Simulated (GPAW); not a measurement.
SnTe (puckered monolayer (GeS type)), treated twice.

The cell holds 4 atoms: 2 Sn and 2 Te. Cell: a = 4.419 Å, b = 4.416 Å, c = 13.800 Å, α = 90.0°, β = 90.0°, γ = 90.0°. Vacuum lies along c.

```xyz
4
Lattice="4.4192 0.0000 0.0000 0.0000 4.4164 0.0000 0.0000 0.0000 13.8000" Properties=species:S:1:pos:R:3
Sn    0.2363    0.0000    8.2075
Te    2.4150    2.2082    8.4660
Sn    2.4459    2.2082    5.5925
Te    0.2054    0.0000    5.3340
```

The structure was relaxed with LDA. The runs that relaxed it are not among those shown. Spin-orbit coupling is left out unless a run names it.

The first (GPAW, one-shot HSE06 on LDA, PAW, 6×6×1 mesh, static) moved the gap on the mesh from 1.09 eV to 1.39 eV.

Question: What gap does the second give (GPAW, G0W0 on LDA, extrapolated in the cutoff, PAW, 6×6×1 mesh, screening to 80 eV, full frequency, Hilbert transform)?

1.42 eV, that is +0.03 eV from the first. The hybrid holds a fixed share of exchange, while G0W0 computes the screening of this system.

These stock PAW sets were not made for GW; the filled d or f shell of Te lies in the frozen core, which bears on start and correction.

In the G0W0, extrapolated in the cutoff run levels were corrected at 3 k points alone, so a gap called «on the mesh» is the least over those, and an edge elsewhere would be missed.

Wall times in the study that this comes from, which may hold more runs than are used here (GPAW, SnTe, 4 atoms, cutoff 450 eV), all on 16 MPI ranks of AMD EPYC 7R43 (Zen 3), shared host:

| run | level | k-mesh | bands | screening cutoff | frequencies | wall time |
| --- | --- | --- | --- | --- | --- | --- |
| SCF | LDA | 8×8×1 | – | – | – | 13 s |
| states at fixed density | LDA | 6×6×1 | 447 | – | – | 3.4 min |
| hybrid levels | HSE06 on LDA | 6×6×1 | – | – | – | 7.2 s |
| G0W0 | LDA | 6×6×1 | – | 80 eV | full frequency | 16 min |

Each time is that of one step. Some steps read the files of earlier runs, which need not all be listed here.

[Paths, hosts, dates, memory and timing lines, banners, echoed tables and standing remarks are left out of the program output.]

[Logs are printed without paths, hosts, clocks, repeated set-up lines and the standing remarks that a program may print on its own settings, such as how far it seeks lower states.]

[Runs of the session that timed out or met a known fault of the program may be left out.]

[Hosts, paths, dates, database ids (printed as entryN), source tags and the programs' standing remarks are cut or masked in the printed files.]
